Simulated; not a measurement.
Planning a GW calculation on SnSeS (1T monolayer (Janus)).

The cell holds 3 atoms: 1 Sn, 1 S and 1 Se. Cell: a = 3.788 Å, b = 3.788 Å, c = 29.300 Å, α = 90.0°, β = 90.0°, γ = 120.0°. Vacuum lies along c.

```xyz
3
Lattice="3.7883 0.0000 0.0000 -1.8942 3.2808 0.0000 0.0000 0.0000 29.3000" Properties=species:S:1:pos:R:3
Sn    0.0000    0.0000   14.7283
S     0.0000    2.1872   16.1847
Se    1.8942    1.0936   13.1153
```

The structure was relaxed with PBE. The runs that relaxed it are not among those shown.

Runs so far (start PBE, PAW set soft_1 files, 6×6×1 mesh). Times are wall times on 8 threads of Arm Neoverse V1, shared host, good to a factor of about two.

```csv
bands summed,cutoff (eV),gap on the mesh (eV),time
134,27,2.024,22 s
346,54,2.035,1.7 min
```

Q: What should the next rung give, with 724 bands and screening to 90 eV, and where is the limit?

The error falls about as one over the bands when the cutoff rises with them. A line through the two highest rungs given predicts 2.038 eV; the run gave 2.074 eV, a miss of 0.036 eV, so the law fails here: the steps don't follow it yet. The two highest rungs put the limit near 2.110 eV, the pair below near 2.042 eV; neither can be trusted until a further rung is run.

Gaps are over the mesh's points; an edge off the mesh would be missed. Limits: not at the basis limit; coarse mesh for a sheet; no spin-orbit coupling.

[Paths, hosts, dates, memory and timing lines, banners, echoed tables and standing remarks are left out of the program output.]

[Logs are printed without paths, hosts, clocks, repeated set-up lines and the standing remarks that a program may print on its own settings, such as how far it seeks lower states.]

[Runs of the session that timed out or met a known fault of the program may be left out.]

[Cells called generated may have been cut or substituted from an entry of the Crystallography Open Database or the Materials Project.]

[Hosts, paths, dates, database ids (printed as entryN), source tags and the programs' standing remarks are cut or masked in the printed files.]
